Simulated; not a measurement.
## Lattice dynamics of SnGe (model cell, started as wurtzite)

Aim: the vibrations of SnGe (model cell, started as wurtzite), their spectra, and whether the structure is stable.

Program: an electronic-structure code. Level of theory: DFT LDA, scalar-relativistic, plane waves, PAW; PAW set soft_1. Results are calculated unless marked as measured.

The structure was built from a prototype and need not be the compound's stable phase.

### Step 1. Starting point

It takes space group P6_3mc (No. 186, hexagonal). The conventional cell has a = 4.191 Å, b = 4.191 Å, c = 6.843 Å, α = 90.00°, β = 90.00°, γ = 120.00°. Ge has 4 Sn at 2.57 Å nearest. Nearest to Sn lie 4 Ge at 2.57 Å. Farther neighbours are not listed.

### Step 2. Bringing the structure to rest

The cell and atoms are relaxed, since residual forces and stress would shift the frequencies.

File input.yaml:

```yaml
crystal:
  lattice:
    - [4.19059, 0.0, 0.0]
    - [-2.09529, 3.62915, 0.0]
    - [0.0, 0.0, 6.84323]
  atoms:
    - { symbol: Ge, position: [0.333333, 0.666667, 0.0] }
    - { symbol: Ge, position: [0.666667, 0.333333, 0.5] }
    - { symbol: Sn, position: [0.333333, 0.666667, 0.375] }
    - { symbol: Sn, position: [0.666667, 0.333333, 0.875] }
kpoints:
  mp_grid: { grid: [12, 12, 6] }
hamiltonian:
  xc: lda
  pseudopotentials: { kind: paw, paw: { folder: soft_1 }, xc_functional: pbe }
scf:
  occupations: { method: gaussian, width: 0.1 }
output:
  forces: true
  stress: true
  eigenvalues: true
relax:
  adjacent_minimum: "off"
  f_tol: 0.005
  max_steps: 80
  cell: { stress_tol: 0.05 }
```

Command:

```console
dft run input.yaml --threads 4 --pin off --max-ram 10240MiB --backend cpu --events-out ev --progress --plain --runs-dir out
```

Numbers of over 12 decimals in the logs are rounded to 6 here.

Log:

```text
Warning: the atoms were moved onto the symmetric positions of the space group found under crystal.symmetry.tolerance 1.0e-5 (fractional; no operation is sought that the atoms, as they stand in a round, miss by more than twice it, and no atom is moved by as much as it), and the run uses the moved positions. Before a round's move an operation carried an atom to 4.19e-6 Å from where it should land, the largest such dist [...]
Engine: dft, x86_64-unknown-linux-gnu
Pseudopotentials: kind: paw
Pseudopotential: Ge, paw, valence charge 14, recommended cutoff 420 eV (normal), soft_1/Ge.paw
Pseudopotential: Sn, paw, valence charge 14, recommended cutoff 420 eV (normal), soft_1/Sn.paw
Functional definition: SPW92
  exchange = slater_x
  correlation = pw_c
Crystal: 4 atoms, lattice volume = 104.074 Å³
Basis set: ecut = 420 eV, 1985 PW (Γ)
Bands: 34, of which v1, the nominal top of the filled ones, is band 28 counted from 1 (27 counted from 0)
Symmetry: 12 space group operations
Space group: P63mc (ITA 186), of the structure as read, at distance tolerance 4.7e-5 Å
k-points: 76 of 864 (time reversal used)
Non-local potential: Ge, projectors of the file, l = 0: 2, l = 1: 2, l = 2: 3, l = 3: 1
Non-local potential: Sn, projectors of the file, l = 0: 2, l = 1: 2, l = 2: 2, l = 3: 1
PAW form: soft (Blöchl's): semilocal exchange-correlation on the pseudo side does not see the compensation charge
PAW frozen core: Ge, regenerated for the run's functional, and the local potential with it (the file was generated under x = pbe(κ = 0.804, μ = 0.219515), c = pbe(β = 0.066725))
PAW frozen core: Sn, regenerated for the run's functional, and the local potential with it (the file was generated under x = pbe(κ = 0.804, μ = 0.219515), c = pbe(β = 0.066725))
PAW one-centre angular grid: Ge, 590 points (default); XC on 64 Gauss nodes
PAW one-centre angular grid: Sn, 590 points (default); XC on 64 Gauss nodes
Initial density: superposition of atomic densities (chi_scale 0.1, normalization cell, long waves kept (reshape's long-wave potential 0.00 eV rms))
Initial wavefunctions: pseudopotential atomic-orbital guess
Functional: x = slater, c = lda
SCF iter   1: F=—  HF=-20190.701854 eV  |F-HF|=—  |Δ(HF+E_count)|=         —  Δρ=3.13e-2  dr2=1.19e0  ethr=3.10e-3  ⟨swp⟩=6.6  Hψ=11702  notcnv=0
preconditioner: auto → Kerker (q_TF=auto, 2.461 Å⁻¹)  [metal: Δε(μ)=0.073 eV  Ē_g=21.138 eV  σ=0.100 eV  W_gap=0.36  n_scr=22 (ndim 8)  ℏωp=27.2 eV  f_vac=0.005  D(μ)=0.12/eV (n_scr^D=0)]
SCF iter   2: F=—  HF=-20190.492491 eV  |F-HF|=—  |Δ(HF+E_count)|=   2.09e-1  Δρ=2.01e-2  dr2=5.45e-1  ethr=2.13e-3  ⟨swp⟩=2.0  Hψ=3540  notcnv=0  defer=101
preconditioner: auto → Resta (q_TF=auto, 2.461 Å⁻¹)  ε∞=2.6  [insulator: Δε(μ)=0.140 eV  Ē_g=21.277 eV  σ=0.100 eV  W_gap=0.67  n_scr=22 (ndim 8)  ℏωp=27.2 eV  f_vac=0.006  D(μ)=0.12/eV (n_scr^D=0)  ε∞_Penn≈2.6]
SCF iter   3: F=—  HF=-20190.329626 eV  |F-HF|=—  |Δ(HF+E_count)|=   1.63e-1  Δρ=3.03e-3  dr2=1.39e-2  ethr=9.73e-4  ⟨swp⟩=2.1  Hψ=3446  notcnv=0  defer=104
SCF iter   4: F=—  HF=-20190.329537 eV  |F-HF|=—  |Δ(HF+E_count)|=   8.90e-5  Δρ=1.16e-3  dr2=1.86e-3  ethr=2.47e-5  ⟨swp⟩=2.1  Hψ=3864  notcnv=0  defer=104
SCF iter   5: F=—  HF=-20190.330092 eV  |F-HF|=—  |Δ(HF+E_count)|=   5.55e-4  Δρ=2.83e-4  dr2=1.31e-4  ethr=3.32e-6  ⟨swp⟩=2.0  Hψ=4609  notcnv=0  defer=104
SCF iter   6: F=—  HF=-20190.329970 eV  |F-HF|=—  |Δ(HF+E_count)|=   1.22e-4  Δρ=1.30e-4  dr2=1.31e-5  ethr=2.33e-7  ⟨swp⟩=2.0  Hψ=4610  notcnv=0  defer=104
SCF iter   7: F=—  HF=-20190.329970 eV  |F-HF|=—  |Δ(HF+E_count)|=   5.63e-7  Δρ=3.14e-5  dr2=1.24e-6  ethr=2.34e-8  ⟨swp⟩=2.0  Hψ=4680  notcnv=0  defer=103
SCF iter   8: F=-20190.329971 eV  HF=-20190.329971 eV  |F-HF|=4.76e-8  |Δ(HF+E_count)|=   9.66e-7  Δρ=7.79e-6  dr2=8.16e-8  ethr=1.79e-10  ⟨swp⟩=10.2  Hψ=12919  notcnv=0
SCF 1 converged in 8 iterations: F = -20190.329971 eV  dr2 = 8.16e-8
  greatest PAW one-centre occupation: 0.998 electrons in one spin orbital (limit 2), on the Ge atom at site 0 (counted from 0), in its partial waves of l = 2
relax step   1: F+E_penalty+E_count = -20190.32997137 eV  Δ(F+E_penalty+E_count) = +0.000e0 eV  max|allowed force component| = 4.030e-2 eV/Å  Δτ_max = 0.0000 Å  P = +4.154 GPa  Ω = 104.074 Å³  (8 SCF iters, dr2 threshold 1.00e-7 eV, accepted)
Crystal: 4 atoms, lattice volume = 112.903 Å³
Basis set: ecut = 420 eV, 2201 PW (Γ)
Initial density: handed on by an earlier stage of this run
Initial wavefunctions: those handed on with the density
iter 1 solved again at ethr=3.75e-5 eV; its pass at ethr=3.10e-3 eV (dr2=2.10e-2 eV) is discarded
SCF iter   1: F=—  HF=-20190.410918 eV  |F-HF|=—  |Δ(HF+E_count)|=         —  Δρ=3.50e-3  dr2=2.19e-2  ethr=3.75e-5  ⟨swp⟩=2.1  Hψ=13589  notcnv=0
preconditioner: auto → Kerker (q_TF=auto, 2.427 Å⁻¹)  [metal: Δε(μ)=0.045 eV  Ē_g=20.925 eV  σ=0.100 eV  W_gap=0.25  n_scr=22 (ndim 8)  ℏωp=26.2 eV  f_vac=0.086  D(μ)=0.24/eV (n_scr^D=0)]
SCF iter   2: F=—  HF=-20190.407418 eV  |F-HF|=—  |Δ(HF+E_count)|=   3.50e-3  Δρ=2.30e-3  dr2=1.02e-2  ethr=3.75e-5  ⟨swp⟩=1.0  Hψ=2584  notcnv=0
SCF iter   3: F=—  HF=-20190.405307 eV  |F-HF|=—  |Δ(HF+E_count)|=   2.11e-3  Δρ=6.45e-4  dr2=8.62e-4  ethr=1.81e-5  ⟨swp⟩=2.1  Hψ=3229  notcnv=0
SCF iter   4: F=—  HF=-20190.405158 eV  |F-HF|=—  |Δ(HF+E_count)|=   1.49e-4  Δρ=3.77e-4  dr2=3.40e-4  ethr=1.54e-6  ⟨swp⟩=2.0  Hψ=4712  notcnv=0
SCF iter   5: F=—  HF=-20190.405162 eV  |F-HF|=—  |Δ(HF+E_count)|=   3.83e-6  Δρ=1.55e-4  dr2=6.58e-5  ethr=6.07e-7  ⟨swp⟩=2.0  Hψ=3914  notcnv=0
SCF iter   6: F=—  HF=-20190.405168 eV  |F-HF|=—  |Δ(HF+E_count)|=   6.41e-6  Δρ=4.00e-5  dr2=3.10e-6  ethr=1.18e-7  ⟨swp⟩=2.7  Hψ=3837  notcnv=0
SCF iter   7: F=—  HF=-20190.405169 eV  |F-HF|=—  |Δ(HF+E_count)|=   1.34e-6  Δρ=1.89e-5  dr2=6.75e-7  ethr=5.54e-9  ⟨swp⟩=2.9  Hψ=4930  notcnv=0
SCF iter   8: F=-20190.405170 eV  HF=-20190.405170 eV  |F-HF|=5.09e-9  |Δ(HF+E_count)|=   2.91e-7  Δρ=5.71e-6  dr2=5.83e-8  ethr=7.14e-10  ⟨swp⟩=6.2  Hψ=9780  notcnv=0
SCF 2 converged in 8 iterations: F = -20190.405170 eV  dr2 = 5.83e-8
  greatest PAW one-centre occupation: 0.998 electrons in one spin orbital (limit 2), on the Ge atom at site 1 (counted from 0), in its partial waves of l = 2
relax step   2: F+E_penalty+E_count = -20190.40516965 eV  Δ(F+E_penalty+E_count) = -7.520e-2 eV  max|allowed force component| = 4.048e-2 eV/Å  Δτ_max = 0.0075 Å  P = -1.022 GPa  Ω = 112.903 Å³  energy of the carried Pulay correction = -9.665e-4 eV  (8 SCF iters, dr2 threshold 4.00e-7 eV, accepted)
Crystal: 4 atoms, lattice volume = 111.140 Å³
Basis set: ecut = 420 eV, 2177 PW (Γ)
iter 1 solved again at ethr=1.76e-6 eV; its pass at ethr=3.10e-3 eV (dr2=9.84e-4 eV) is discarded
SCF iter   1: F=—  HF=-20190.413482 eV  |F-HF|=—  |Δ(HF+E_count)|=         —  Δρ=8.41e-4  dr2=1.04e-3  ethr=1.76e-6  ⟨swp⟩=2.8  Hψ=13917  notcnv=0
preconditioner: auto → Kerker (q_TF=auto, 2.434 Å⁻¹)  [metal: Δε(μ)=0.112 eV  Ē_g=20.989 eV  σ=0.100 eV  W_gap=0.45  n_scr=22 (ndim 8)  ℏωp=26.4 eV  f_vac=0.065  D(μ)=0.17/eV (n_scr^D=0)]
SCF iter   2: F=—  HF=-20190.413301 eV  |F-HF|=—  |Δ(HF+E_count)|=   1.81e-4  Δρ=5.38e-4  dr2=4.88e-4  ethr=1.76e-6  ⟨swp⟩=1.0  Hψ=2584  notcnv=0
SCF iter   3: F=—  HF=-20190.413177 eV  |F-HF|=—  |Δ(HF+E_count)|=   1.24e-4  Δρ=1.41e-4  dr2=3.64e-5  ethr=8.71e-7  ⟨swp⟩=3.0  Hψ=4206  notcnv=0
SCF iter   4: F=—  HF=-20190.413170 eV  |F-HF|=—  |Δ(HF+E_count)|=   6.48e-6  Δρ=8.36e-5  dr2=1.53e-5  ethr=6.50e-8  ⟨swp⟩=2.1  Hψ=4709  notcnv=0
SCF iter   5: F=—  HF=-20190.413170 eV  |F-HF|=—  |Δ(HF+E_count)|=   6.84e-8  Δρ=3.03e-5  dr2=2.50e-6  ethr=2.73e-8  ⟨swp⟩=2.5  Hψ=4757  notcnv=0
SCF iter   6: F=-20190.413171 eV  HF=-20190.413171 eV  |F-HF|=1.98e-8  |Δ(HF+E_count)|=   1.12e-7  Δρ=9.50e-6  dr2=1.62e-7  ethr=7.14e-10  ⟨swp⟩=3.8  Hψ=9792  notcnv=0
SCF 3 converged in 6 iterations: F = -20190.413171 eV  dr2 = 1.62e-7
relax step   3: F+E_penalty+E_count = -20190.41317055 eV  Δ(F+E_penalty+E_count) = -8.001e-3 eV  max|allowed force component| = 2.852e-2 eV/Å  Δτ_max = 0.0082 Å  P = -0.156 GPa  Ω = 111.140 Å³  energy of the carried Pulay correction = -7.798e-4 eV  (6 SCF iters, dr2 threshold 4.00e-7 eV, accepted)
[...]
relax step   4: F+E_penalty+E_count = -20190.41356495 eV  Δ(F+E_penalty+E_count) = -3.944e-4 eV  max|allowed force component| = 2.672e-3 eV/Å  Δτ_max = 0.0028 Å  P = -0.004 GPa  Ω = 110.828 Å³  energy of the carried Pulay correction = -7.465e-4 eV  (6 SCF iters, dr2 threshold 8.48e-8 eV, accepted)
Initial wavefunctions: pseudopotential atomic-orbital guess (no wavefunctions were taken with the density)
iter 1 solved again at ethr=3.55e-7 eV; its pass at ethr=3.10e-3 eV (dr2=1.99e-4 eV) is discarded
SCF iter   1: F=—  HF=-20190.414364 eV  |F-HF|=—  |Δ(HF+E_count)|=         —  Δρ=1.39e-4  dr2=7.88e-7  ethr=3.55e-7  ⟨swp⟩=3.2  Hψ=17004  notcnv=0
preconditioner: auto → Kerker (q_TF=auto, 2.435 Å⁻¹)  [metal: Δε(μ)=0.050 eV  Ē_g=20.997 eV  σ=0.100 eV  W_gap=0.28  n_scr=22 (ndim 8)  ℏωp=26.4 eV  f_vac=0.067  D(μ)=0.17/eV (n_scr^D=0)]
SCF iter   2: F=—  HF=-20190.414381 eV  |F-HF|=—  |Δ(HF+E_count)|=   1.73e-5  Δρ=7.16e-5  dr2=3.46e-7  ethr=1.41e-9  ⟨swp⟩=2.1  Hψ=4697  notcnv=0
SCF iter   3: F=—  HF=-20190.414386 eV  |F-HF|=—  |Δ(HF+E_count)|=   4.98e-6  Δρ=2.24e-5  dr2=4.81e-8  ethr=6.18e-10  ⟨swp⟩=2.0  Hψ=4707  notcnv=0
SCF iter   4: F=—  HF=-20190.414387 eV  |F-HF|=—  |Δ(HF+E_count)|=   4.93e-7  Δρ=2.07e-6  dr2=4.78e-9  ethr=8.59e-11  ⟨swp⟩=2.0  Hψ=3360  notcnv=0
SCF iter   5: F=—  HF=-20190.414387 eV  |F-HF|=—  |Δ(HF+E_count)|=  1.96e-10  Δρ=1.06e-6  dr2=1.10e-9  ethr=8.53e-12  ⟨swp⟩=2.0  Hψ=4714  notcnv=0
SCF iter   6: F=—  HF=-20190.414387 eV  |F-HF|=—  |Δ(HF+E_count)|=  8.26e-10  Δρ=3.16e-7  dr2=1.29e-10  ethr=1.97e-12  ⟨swp⟩=2.0  Hψ=4714  notcnv=0
SCF iter   7: F=-20190.414387 eV  HF=-20190.414387 eV  |F-HF|=7.28e-12  |Δ(HF+E_count)|=  7.28e-11  Δρ=8.18e-8  dr2=8.72e-12  ethr=1.00e-12  ⟨swp⟩=5.0  Hψ=8289  notcnv=0
SCF 5 converged in 7 iterations: F = -20190.414387 eV  dr2 = 8.72e-12
relax step   5: F+E_penalty+E_count = -20190.41438683 eV  Δ(F+E_penalty+E_count) = -8.219e-4 eV  max|allowed force component| = 2.661e-3 eV/Å  Δτ_max = 0.0000 Å  P = -0.000 GPa  Ω = 110.828 Å³  stress off target by 1.63e-2 GPa  SCF on the basis re-selected at this cell (its energy is not comparable with the rows above)  (7 SCF iters)
basis re-selected at this cell: Δ(F+E_penalty+E_count) = -8.219e-4 eV, ΔP = +0.003 GPa vs the last step (what re-selecting the basis moved, of the pressure what is left beyond the Pulay correction that the steps carried, after the strain that the cell walked since its last selection, with what the two solves' SCF thresholds leave and, on support functions, any second-order correction that the steps lacked; it is no m [...]
SCF converged after 7 iterations
Free energy (F): -20190.414387 eV
Harris-Foulkes:  -20190.414387 eV  (|F-HF|=7.28e-12)
Internal energy: -20190.413551 eV  (E = F + TS)
E sigma→0 (E₀):  -20190.413969 eV
Entropy (-TS):   -0.000836 eV (-0.209 meV/atom)
Fermi energy:    8.190404 eV
--- Per-component energies (eV) ---
  E_band       = -552.516487
  E_kinetic    = 526.470938
  E_local      = -7178.742816  (includes V_loc(G=0)·N_el)
  E_nonlocal   = 739.892117
  E_hartree    = 3447.566113
  E_xc         = -393.210989
  E_vxc        = -294.045914  (∫ρ·V_xc dr)
  E_paw        = -12319.678323  (= ΣΔE_a)
  E_vpaw       = -1241.223570  (= ΣTr[D̂ρ^β])
  E_aug_tail   = 0.000583  (compensation charges beyond the density's cutoff)
  E_ewald      = -5017.377609
  E_core_change = 4.666435  (= ΣΔE_core)
  E_smearing   = -0.000836  (= −TS)
  E_closure    = -0.000000  (closes the sum)
  Σ components = -20190.414387   (vs F -20190.414387, Δ=0.00e0)
--- Forces (eV/Å), atoms counted from 1 ---
  atom   1  Ge     0.00000000     0.00000000    -0.00266126
  atom   2  Ge    -0.00000000    -0.00000000    -0.00266126
  atom   3  Sn     0.00000000     0.00000000     0.00266129
  atom   4  Sn    -0.00000000    -0.00000000     0.00266129
  max |Σ_I F_I| component: 5.56e-8 eV/Å
--- Stress (GPa, compression-positive) ---
       -0.008786       0.000000       0.000000
        0.000000      -0.008786      -0.000000
        0.000000      -0.000000       0.016294
  P = ⅓ Tr σ = -0.0004 GPa (-0.004 kbar)
--- Band table (eV; the first three rows and the last of 76) ---
  k-point 0: bands = [... 24 lower, 6.8408, 7.5590, 7.8954, 8.0789, 8.3014, 8.3014, 10.3423, 10.3423, ... 2 higher]
  k-point 1: bands = [... 24 lower, 6.9091, 6.9091, 7.9747, 8.1430, 8.1430, 8.8964, 10.5004, 10.5004, ... 2 higher]
  k-point 2: bands = [... 24 lower, 7.1079, 7.1079, 7.7919, 7.7919, 8.2086, 8.9698, 10.8711, 10.8711, ... 2 higher]
  k-point 75: bands = [... 24 lower, 4.3291, 4.3291, 6.3446, 6.3446, 9.2688, 9.2688, 11.9256, 11.9256, ... 2 higher]
--- Relaxed structure (4 steps of the walk, 4 accepted, 1 SCFs on fresh bases) ---
  F+E_penalty+E_count = -20190.41438683 eV   max|allowed force component| = 2.661e-3 eV/Å   (the final SCF, on the basis selected at the relaxed cell)
  cell:  # Å, volume = 110.8276 Å³
    - [4.267606, -2.9398083175969086e-6, 0]
    - [-2.133801, 3.695857, 3.0341795005080526e-18]
    - [0, 5.721328345571354e-18, 7.026654]
  atoms:
    - { symbol: Ge, position: [0.333333, 0.666667, 0.000307561] }
    - { symbol: Ge, position: [0.666667, 0.333333, 0.500308] }
    - { symbol: Sn, position: [0.333333, 0.666667, 0.374692] }
    - { symbol: Sn, position: [0.666667, 0.333333, 0.874692] }
```

Elapsed: 9.2 s, on 4 threads of AMD EPYC 9R45 (Zen 5), shared host; peak memory 0.7 GiB.

Relaxation path:

| step | energy less that of the first step (eV) | largest force component (eV/Å) | pressure (GPa) | volume (Å³) |
| --- | --- | --- | --- | --- |
| 1 | 0.0000 | 0.0403 | 4.15 | 104.07 |
| 2 | -0.0752 | 0.0405 | -1.02 | 112.90 |
| 3 | -0.0832 | 0.0285 | -0.16 | 111.14 |
| 4 | -0.0836 | 0.0027 | 0.00 | 110.83 |
| 5* | -0.0844 | 0.0027 | 0.00 | 110.83 |

Relaxation steps marked * repeat the geometry before them on a plane-wave basis chosen anew for their cell, so energy and pressure can jump there.

Forces are held to the 12 operations that the run works with; a distortion that breaks them can't arise in this run.

| conventional cell, symmetrised | before | after | change |
| --- | --- | --- | --- |
| a (Å) | 4.191 | 4.268 | +1.8 % |
| b (Å) | 4.191 | 4.268 | +1.8 % |
| c (Å) | 6.843 | 7.027 | +2.7 % |
| volume (Å³/atom) | 26.02 | 27.71 | +6.5 % |

This step gave:

```yaml
pressure: -4.26e-4 GPa
volume_per_atom: 27.71 Å³
gap_on_the_k_mesh: 0 eV
```

In this step the volume went from 26.02 to 27.71 Å³/atom.

### Step 3. Relaxing to small forces for the phonons

Phonons need a cell at rest on their own settings, so the relaxation is repeated with tight tolerances on forces and stress on the k mesh and occupations of the first response run.

input.yaml, the sections that differ from step 2:

```yaml
crystal:
  lattice:
    - [4.2676064909, -2.9398e-06, 0.0]
    - [-2.1338006995, 3.6958571043, 0.0]
    - [0.0, 0.0, 7.0266538987]
  atoms:
    - { symbol: Ge, position: [0.3333333333, 0.6666666667, 0.0003075609] }
    - { symbol: Ge, position: [0.6666666667, 0.3333333333, 0.5003075609] }
    - { symbol: Sn, position: [0.3333333333, 0.6666666667, 0.3746924391] }
    - { symbol: Sn, position: [0.6666666667, 0.3333333333, 0.8746924391] }
scf:
  occupations: { method: methfessel_paxton, width: 0.2 }
relax:
  adjacent_minimum: "off"
  f_tol: 0.001
  max_steps: 60
  cell: { stress_tol: 0.01 }
# kpoints, hamiltonian, output: as in step 2
```

Log:

```text
[...]
Crystal: 4 atoms, lattice volume = 110.828 Å³
Basis set: ecut = 420 eV, 2177 PW (Γ)
Bands: 34, of which v1, the nominal top of the filled ones, is band 28 counted from 1 (27 counted from 0)
Symmetry: 12 space group operations
[...]
k-points: 76 of 864 (time reversal used)
[...]
--- Relaxed structure (3 steps of the walk, 3 accepted, 1 SCFs on fresh bases) ---
[...]
cell:  # Å, volume = 110.8253 Å³
    - [4.267512, -2.939739709760262e-6, 0]
    - [-2.133753, 3.695775, 0]
    - [0.0, 0, 7.026821]
  atoms:
    - { symbol: Ge, position: [0.333333, 0.666667, 0.000285067] }
    - { symbol: Ge, position: [0.666667, 0.333333, 0.500285] }
    - { symbol: Sn, position: [0.333333, 0.666667, 0.374715] }
    - { symbol: Sn, position: [0.666667, 0.333333, 0.874715] }
[key lines of the parts left out:]
SCF converged after 7 iterations
Free energy (F): -20190.413701 eV
Fermi energy:    8.194478 eV
P = ⅓ Tr σ = -0.0001 GPa (-0.001 kbar)
```

It took 7 s on 4 threads; peak memory 0.69 GiB; 26 s of CPU time.

Little changed from the start: no atom moved by 0.005 Å and no cell edge by 0.1 %.

This step gave:

```
pressure : -6.19e-5 GPa
```

The largest force component left is 4.6e-4 meV/Å and the pressure is 0.000 GPa, within the tolerances set. The cell now holds 27.71 Å³/atom.

[end of part 1 of 3]

[Logs are printed without paths, hosts, clocks, repeated set-up lines and the standing remarks that a program may print on its own settings, such as how far it seeks lower states.]

[Hosts, paths, dates, database ids (printed as entryN), source tags and the programs' standing remarks are cut or masked in the printed files.]
